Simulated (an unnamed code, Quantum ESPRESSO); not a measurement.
**Si (P6_3/mmc): from the cell to the phonon bands**

How does Si (P6_3/mmc) vibrate, and is this structure a minimum?

Calculated with Quantum ESPRESSO 7.5; DFT LDA, scalar-relativistic, plane waves, PseudoDojo norm-conserving pseudopotentials.

This is not the structure that Si takes at ambient pressure and room temperature (diamond type); it is a model or a phase of other conditions.

**1. The starting structure**

Symmetry: P6_3/mmc, No. 194, hexagonal system. Conventional cell: a = 3.795 Å, b = 3.795 Å, c = 12.710 Å, α = 90.00°, β = 90.00°, γ = 120.00°. Nearest to Si lie 4 Si at 2.33 to 2.38 Å. Nearest to Si lie 4 Si at 2.33 to 2.38 Å.

**2. A first look**

A cheap run with smearing and empty bands tells whether the crystal has a gap, which decides between fixed occupations and smearing later on.

probe.in reads:

```
 &control
    calculation='scf',
    prefix='x',
    outdir='./tmp',
    pseudo_dir='./pseudo',
    tprnfor=.true.,
    tstress=.true.,
    verbosity='high',
 /
 &system
    ibrav=0,
    nat=8,
    ntyp=1,
    ecutwfc=32.0,
    occupations='smearing',
    smearing='gaussian',
    degauss=0.01,
 /
 &electrons
    conv_thr=1.0d-07,
    mixing_beta=0.7,
    electron_maxstep=100,
 /
ATOMIC_SPECIES
 Si     28.0850  Si.upf
CELL_PARAMETERS angstrom
     3.794800000    0.000000000    0.000000000
    -1.897400000    3.286393200    0.000000000
     0.000000000    0.000000000   12.709900000
ATOMIC_POSITIONS crystal
 Si     0.000000000   0.000000000   0.406200000
 Si     0.000000000   0.000000000   0.906200000
 Si     0.000000000   0.000000000   0.093800000
 Si     0.000000000   0.000000000   0.593800000
 Si     0.333333330   0.666666670   0.343700000
 Si     0.666666670   0.333333330   0.843700000
 Si     0.333333330   0.666666670   0.156300000
 Si     0.666666670   0.333333330   0.656300000
K_POINTS automatic
 6 6 2 0 0 0
```

On the command line:

```
OMP_NUM_THREADS=1 mpirun -n 4 pw.x -nk 4 -in probe.in > probe.out
```

Output:

```text
[banners, grids, parts of the stress and lines that vanish by symmetry left out]
Program PWSCF v.7.5
     Message from routine setup:
     using ibrav=0 with symmetry is DISCOURAGED, use correct ibrav instead
[...]
kinetic-energy cutoff     =      32.0000  Ry
     charge density cutoff     =     128.0000  Ry
     scf convergence threshold =      1.0E-07
[...]
Exchange-correlation= SLA  PW   NOGX NOGC
                           (   1   4   0   0   0   0   0)
[...]
24 Sym. Ops., with inversion, found (12 have fractional translation)
[...]
(     0          1          0      )
                  (     0          0          1      )
[...]
(  0.0000000  1.0000000  0.0000000 )
                  (  0.0000000  0.0000000  1.0000000 )
[...]
(     0         -1          0      )       (  0.0000000 )
[...]
End of self-consistent calculation
[...]
the Fermi energy is     6.5185 ev
!    total energy              =     -68.19481640 Ry
[...]
convergence has been achieved in   8 iterations
[...]
atom    1 type  1   force =    -0.00000000   -0.00000000    0.01184407
     atom    2 type  1   force =     0.00000000    0.00000000    0.01184407
     atom    3 type  1   force =     0.00000000    0.00000000   -0.01184407
     atom    4 type  1   force =     0.00000000    0.00000000   -0.01184407
     atom    5 type  1   force =    -0.00000000   -0.00000000   -0.00463589
     atom    6 type  1   force =     0.00000000    0.00000000   -0.00463589
     atom    7 type  1   force =     0.00000000   -0.00000000    0.00463589
     atom    8 type  1   force =     0.00000000    0.00000000    0.00463589
[...]
Total force =     0.025438     Total SCF correction =     0.000542
[...]
total   stress  (Ry/bohr**3)                   (kbar)     P=       -9.78
[...]
XML data file, charge density, pseudopotentials, collected wavefunctions

   JOB DONE.
```

Elapsed: 4.5 s, on 4 MPI ranks of Arm Neoverse V2, shared host.

Numbers from this step:

```
volume per atom   : 19.81 Å³
pressure          : -0.9780 GPa
gap on the k-mesh : 0.5157 eV
```

A gap of 0.52 eV opens on this mesh, so the crystal is taken as an insulator; the start stands at -0.98 GPa.

**3. Relaxing the cell and atoms**

The relaxation runs at a cutoff a fifth above that of the response, since stress converges more slowly with the basis than frequencies do. Forces and stress are brought to rest with tight thresholds.

relax.in, as its differences from probe.in of step 2:

```diff
@@ -1,3 +1,3 @@
  &control
-    calculation='scf',
+    calculation='vc-relax',
     prefix='x',
@@ -7,3 +7,5 @@
     tstress=.true.,
-    verbosity='high',
+    forc_conv_thr=2.0d-05,
+    etot_conv_thr=1.0d-07,
+    nstep=40,
  /
@@ -13,11 +15,15 @@
     ntyp=1,
-    ecutwfc=32.0,
-    occupations='smearing',
-    smearing='gaussian',
-    degauss=0.01,
+    ecutwfc=38,
+    occupations='fixed',
+    nbnd=18,
  /
  &electrons
-    conv_thr=1.0d-07,
+    conv_thr=1.0d-11,
     mixing_beta=0.7,
     electron_maxstep=100,
+ /
+ &ions
+ /
+ &cell
+    press_conv_thr=0.2,
  /
@@ -39,2 +45,2 @@
 K_POINTS automatic
- 6 6 2 0 0 0
+ 9 9 4 0 0 0
```

On the command line:

```
OMP_NUM_THREADS=1 mpirun -n 4 pw.x -nk 4 -in relax.in > relax.out
```

Output:

```text
[banners, grids, parts of the stress and lines that vanish by symmetry left out]
[banner, memory and clock lines left out]
Program PWSCF v.7.5

[...]
kinetic-energy cutoff     =      38.0000  Ry
     charge density cutoff     =     152.0000  Ry
     scf convergence threshold =      1.0E-11
[...]
energy convergence thresh.=      1.0E-07
     force convergence thresh. =      2.0E-05
     press convergence thresh. =      2.0E-01
     Exchange-correlation= SLA  PW   NOGX NOGC
                           (   1   4   0   0   0   0   0)
[...]
24 Sym. Ops., with inversion, found (12 have fractional translation)
[...]
number of k points=    36
[...]
c_bands:  1 eigenvalues not converged
[...]
End of self-consistent calculation
[...]
highest occupied, lowest unoccupied level (ev):     6.2637    6.7504
!    total energy              =     -68.19919326 Ry
[...]
convergence has been achieved in  11 iterations
[...]
atom    1 type  1   force =    -0.00000000    0.00000000    0.01209137
     atom    2 type  1   force =    -0.00000000    0.00000000    0.01209137
     atom    3 type  1   force =     0.00000000   -0.00000000   -0.01209137
     atom    4 type  1   force =     0.00000000    0.00000000   -0.01209137
     atom    5 type  1   force =    -0.00000000   -0.00000000   -0.00504981
     atom    6 type  1   force =     0.00000000   -0.00000000   -0.00504981
     atom    7 type  1   force =    -0.00000000   -0.00000000    0.00504981
     atom    8 type  1   force =     0.00000000    0.00000000    0.00504981
     Total force =     0.026207     Total SCF correction =     0.000003
[...]
total   stress  (Ry/bohr**3)                   (kbar)     P=      -10.06
[...]
number of bfgs steps    =   0
[...]
CELL_PARAMETERS (angstrom)
[...]
ATOMIC_POSITIONS (crystal)
Si               0.0000000000        0.0000000000        0.4067034247
Si               0.0000000000        0.0000000000        0.9067034247
Si              -0.0000000000       -0.0000000000        0.0932965753
Si               0.0000000000        0.0000000000        0.5932965753
[...]
New effective cutoffs (rho, wfc):  153.84   38.49
[...]
End of self-consistent calculation
[...]
highest occupied, lowest unoccupied level (ev):     6.3406    6.7888
!    total energy              =     -68.20102044 Ry
[...]
convergence has been achieved in  10 iterations
[...]
atom    1 type  1   force =    -0.00000000    0.00000000    0.00415031
     atom    2 type  1   force =     0.00000000   -0.00000000    0.00415031
     atom    3 type  1   force =     0.00000000    0.00000000   -0.00415031
     atom    4 type  1   force =    -0.00000000   -0.00000000   -0.00415031
     atom    5 type  1   force =     0.00000000    0.00000000    0.00097187
     atom    6 type  1   force =    -0.00000000   -0.00000000    0.00097187
[...]
Total force =     0.008525     Total SCF correction =     0.000006
[...]
total   stress  (Ry/bohr**3)                   (kbar)     P=       -5.85
[...]
number of bfgs steps    =   1
[...]
CELL_PARAMETERS (angstrom)
[...]
ATOMIC_POSITIONS (crystal)
[...]
New effective cutoffs (rho, wfc):  155.92   39.03
[...]
End of self-consistent calculation
[...]
highest occupied, lowest unoccupied level (ev):     6.4116    6.8302
!    total energy              =     -68.20164903 Ry
[...]
Total force =     0.000500     Total SCF correction =     0.000002
[...]
total   stress  (Ry/bohr**3)                   (kbar)     P=        0.22
[...]
number of bfgs steps    =   6
[...]
highest occupied, lowest unoccupied level (ev):     6.3783    6.8100
!    total energy              =     -68.20183093 Ry
[...]
convergence has been achieved in   7 iterations
[...]
Total force =     0.000143     Total SCF correction =     0.000001
[...]
total   stress  (Ry/bohr**3)                   (kbar)     P=       -0.03
[...]
number of bfgs steps    =   7
[...]
New effective cutoffs (rho, wfc):  156.81   39.27
[...]
highest occupied, lowest unoccupied level (ev):     6.3784    6.8100
!    total energy              =     -68.20183095 Ry
[...]
convergence has been achieved in   6 iterations
[...]
Total force =     0.000065     Total SCF correction =     0.000001
[...]
total   stress  (Ry/bohr**3)                   (kbar)     P=       -0.03
[...]
number of bfgs steps    =   8
[...]
small trust_radius: resetting bfgs history
[...]
CELL_PARAMETERS (angstrom)
[...]
ATOMIC_POSITIONS (crystal)
[...]
New effective cutoffs (rho, wfc):  156.81   39.27
[...]
End of self-consistent calculation
[...]
highest occupied, lowest unoccupied level (ev):     6.3786    6.8101
!    total energy              =     -68.20183095 Ry
[...]
convergence has been achieved in   6 iterations
[...]
Total force =     0.000041     Total SCF correction =     0.000001
[...]
total   stress  (Ry/bohr**3)                   (kbar)     P=       -0.01
[...]
bfgs converged in  10 scf cycles and   9 bfgs steps
[...]
End of BFGS Geometry Optimization
     Final enthalpy           =     -68.2018309542 Ry
     File ./tmp/x.bfgs deleted, as requested
[...]
CELL_PARAMETERS (angstrom)
[...]
ATOMIC_POSITIONS (crystal)
[...]
Si               0.3333333300        0.6666666700        0.1559112771
Si               0.6666666700        0.3333333300        0.6559112771
[...]
Final scf calculation at the relaxed structure.
[...]
kinetic-energy cutoff     =      38.0000  Ry
     charge density cutoff     =     152.0000  Ry
     scf convergence threshold =      1.0E-13
[...]
press convergence thresh. =      2.0E-01
     Exchange-correlation= SLA  PW   NOGX NOGC
                           (   1   4   0   0   0   0   0)
[...]
24 Sym. Ops., with inversion, found (12 have fractional translation)
[...]
number of k points=    36
[...]
c_bands:  1 eigenvalues not converged
     c_bands:  1 eigenvalues not converged
     c_bands:  2 eigenvalues not converged
     c_bands:  2 eigenvalues not converged
     c_bands:  2 eigenvalues not converged
     c_bands:  1 eigenvalues not converged
     c_bands:  2 eigenvalues not converged
[...]
End of self-consistent calculation
[...]
highest occupied, lowest unoccupied level (ev):     6.3786    6.8101
!    total energy              =     -68.20182580 Ry
[...]
convergence has been achieved in  17 iterations
[...]
atom    1 type  1   force =    -0.00000000   -0.00000000   -0.00001503
     atom    2 type  1   force =    -0.00000000    0.00000000   -0.00001503
     atom    3 type  1   force =     0.00000000   -0.00000000    0.00001503
     atom    4 type  1   force =    -0.00000000   -0.00000000    0.00001503
     atom    5 type  1   force =    -0.00000000   -0.00000000   -0.00001408
     atom    6 type  1   force =    -0.00000000   -0.00000000   -0.00001408
     atom    7 type  1   force =     0.00000000    0.00000000    0.00001408
     atom    8 type  1   force =    -0.00000000    0.00000000    0.00001408
     Total force =     0.000041     Total SCF correction =     0.000000
[...]
total   stress  (Ry/bohr**3)                   (kbar)     P=       -0.02
[...]
XML data file, charge density, pseudopotentials, collected wavefunctions
```

The job ended after 2.3 min (4 MPI ranks).

Step by step:

```tsv
step	energy less that of the first step (eV)	largest force (eV/Å)	pressure (GPa)	volume (Å³)
1	0.0000	0.3109	-1.01	158.51
2	-0.0249	0.1067	-0.58	157.69
3	-0.0334	0.1137	-0.02	156.74
4	-0.0347	0.0752	0.05	156.63
5	-0.0357	0.0218	0.08	156.60
6	-0.0359	0.0071	0.05	156.65
7	-0.0359	0.0062	0.02	156.69
8	-0.0359	0.0016	0.00	156.73
9	-0.0359	0.0007	0.00	156.73
10	-0.0359	0.0004	0.00	156.73
11	-0.0358	0.0004	0.00	156.73
```

```tsv
conventional cell, symmetrised	before	after	change
a (Å)	3.795	3.805	+0.3 %
b (Å)	3.795	3.805	+0.3 %
c (Å)	12.710	12.501	-1.6 %
volume (Å³/atom)	19.81	19.59	-1.1 %
```

The last row of the table of steps is pw.x's closing run on a basis chosen anew for the final cell, so its energy can jump.

Numbers from this step:

```
volume per atom   : 19.59 Å³
pressure          : -0.002333 GPa
gap on the k-mesh : 0.4315 eV
```

The volume changes by -1.1 % from the cell with which this run began.

**4. Ground state**

Perturbation theory inherits every error of the wavefunctions, so the threshold is set near the limit of the arithmetic. With a gap, occupations are fixed, which also allows the response to an electric field.

scf.in reads:

```
 &control
    calculation='scf',
    prefix='x',
    outdir='./tmp',
    pseudo_dir='./pseudo',
    tprnfor=.true.,
    tstress=.true.,
 /
 &system
    ibrav=0,
    nat=8,
    ntyp=1,
    ecutwfc=32.0,
    occupations='fixed',
    nbnd=18,
 /
 &electrons
    conv_thr=1.0d-12,
    mixing_beta=0.7,
    electron_maxstep=100,
 /
ATOMIC_SPECIES
 Si     28.0850  Si.upf
CELL_PARAMETERS angstrom
     3.804871433    0.000000000    0.000000000
    -1.902435716    3.295115320    0.000000000
     0.000000000    0.000000000   12.501054868
ATOMIC_POSITIONS crystal
 Si     0.000000000   0.000000000   0.406763099
 Si     0.000000000   0.000000000   0.906763099
 Si     0.000000000   0.000000000   0.093236901
 Si     0.000000000   0.000000000   0.593236901
 Si     0.333333333   0.666666667   0.344088723
 Si     0.666666667   0.333333333   0.844088723
 Si     0.333333333   0.666666667   0.155911277
 Si     0.666666667   0.333333333   0.655911277
K_POINTS automatic
 9 9 4 0 0 0
```

On the command line:

```
OMP_NUM_THREADS=1 mpirun -n 4 pw.x -nk 4 -in scf.in > scf.out
```

Output:

```text
[banners, grids, parts of the stress and lines that vanish by symmetry left out]
[banner, memory and clock lines left out]
Program PWSCF v.7.5

[...]
kinetic-energy cutoff     =      32.0000  Ry
     charge density cutoff     =     128.0000  Ry
     scf convergence threshold =      1.0E-12
[...]
Exchange-correlation= SLA  PW   NOGX NOGC
                           (   1   4   0   0   0   0   0)
[...]
24 Sym. Ops., with inversion, found (12 have fractional translation)
[...]
number of k points=    36
[...]
End of self-consistent calculation
[...]
highest occupied, lowest unoccupied level (ev):     6.3788    6.8106
!    total energy              =     -68.20148576 Ry
[...]
convergence has been achieved in  15 iterations
[...]
atom    1 type  1   force =    -0.00000000   -0.00000000   -0.00001350
     atom    2 type  1   force =     0.00000000    0.00000000   -0.00001350
     atom    3 type  1   force =     0.00000000    0.00000000    0.00001350
     atom    4 type  1   force =     0.00000000   -0.00000000    0.00001350
     atom    5 type  1   force =     0.00000000    0.00000000   -0.00001600
     atom    6 type  1   force =    -0.00000000   -0.00000000   -0.00001600
     atom    7 type  1   force =     0.00000000    0.00000000    0.00001600
     atom    8 type  1   force =     0.00000000   -0.00000000    0.00001600
     Total force =     0.000042     Total SCF correction =     0.000001
[...]
total   stress  (Ry/bohr**3)                   (kbar)     P=       -0.24
[...]
XML data file, charge density, pseudopotentials, collected wavefunctions
```

Wall time 13 s (4 MPI ranks).

This step gave:

| Property | Result |
| --- | --- |
| pressure | -0.02367 GPa |
| gap on the k-mesh | 0.4318 eV |

The cell stands at -0.024 GPa, close enough for phonons.

(Continued in part 2 of 5.)

[Host names and launcher messages were left out of these logs when they were recorded.]

[Logs are printed without paths, hosts, clocks, repeated set-up lines and the standing remarks that a program may print on its own settings, such as how far it seeks lower states.]

[Hosts, paths, dates, database ids (printed as entryN), source tags and the programs' standing remarks are cut or masked in the printed files.]
